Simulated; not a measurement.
# SbP (model cell, started as layered BN type), mode at Γ of 165.7i cm⁻¹, pattern of space group no. 186: energy from the parent against largest atomic shift, fitted and tested on a withheld row

System: SbP (model cell, started as layered BN type), mode at Γ of 165.7i cm⁻¹, pattern of space group no. 186, 2 Sb and 2 P in the cell. Cell as run: a = 4.652, b = 4.652, c = 5.549 Å, angles 90.0, 90.0, 120.0°, 4 atoms. From the study “What SbP (model cell, started as layered BN type) distorts into”.

Method: DFT LDA, scalar-relativistic, plane waves, PAW. Settings shared by all rows: cutoff 420 eV, Methfessel-Paxton occupations, smearing width 0.15 eV. Each path keeps the symmetry of its pattern, so a lower phase may lie along a pattern not tried. Spin-orbit coupling is left out, which can matter for the heavy elements here. A phonon run warned that its eigensolver left some bands unconverged in a pass. The starting cell was built on a prototype and not taken from a measurement, so the phase need not exist.

Results; the value marked ? is withheld:

| largest atomic shift (Å) | energy from the parent (meV/atom) |
| --- | --- |
| 0 | 0.00 |
| 0.04 | -1.46 |
| 0.08 | -5.05 |
| 0.14 | ? |
| 0.22 | -5.86 |
| 0.32 | 47.52 |

**Question.** Fit the rows given and predict the energy from the parent at largest atomic shift = 0.14 Å.

**Law.** Measured from the parent, where it is zero, the energy is expanded in even powers of the amplitude, as for a mode whose two signs are alike. In symbols, E = c2 u² + c4 u⁴ + c6 u⁶, with energy from the parent in meV/atom.

**Fit.** Least squares on 4 rows gives c2 = -910.126, c4 = 18886.9 and c6 = -53390.1.

| largest atomic shift (Å) | computed | fit | computed − fit |
| --- | --- | --- | --- |
| 0.04 | -1.46 | -1.408 | -0.052 |
| 0.08 | -5.05 | -5.065 | 0.015 |
| 0.22 | -5.86 | -5.860 | 0.000 |
| 0.32 | 47.52 | 47.519 | 0.001 |

The quadratic term is negative, so the parent is unstable along this mode; the fit's minimum lies at u = 0.165 Å, 11.9 meV/atom down.

**Prediction.** At largest atomic shift = 0.14 Å the law predicts -10.985 meV/atom. The computed value is -10.81 meV/atom, 0.175 above the prediction (1.6 % of it). The row lies between fitted rows, so this is an interpolation.

Wall times in the study that this comes from, which may hold more runs than are used here (LDA, SbP, 4 atoms, cutoff 420 eV), all on 4 threads of Arm Neoverse N1, shared host:

| run | k-mesh | q-mesh | runs | wall time |
| --- | --- | --- | --- | --- |
| SCF | 6×6×4 | – | 1 | 2 s |
| cell relaxation | 9×9×6 | – | 1 | 34 s |
| cell relaxation | 10×10×6 | – | 1 | 15 s |
| DFPT phonons | 10×10×6 | – | 1 | 99 s |
| DFPT phonons | 10×10×6 | 2×2×1 | 1 | 3.4 min |
| SCF | 10×10×6 | – | 6 | 3.5 to 8.1 s each |

[Hosts, paths, dates, database ids (printed as entryN), source tags and the programs' standing remarks are cut or masked in the printed files.]
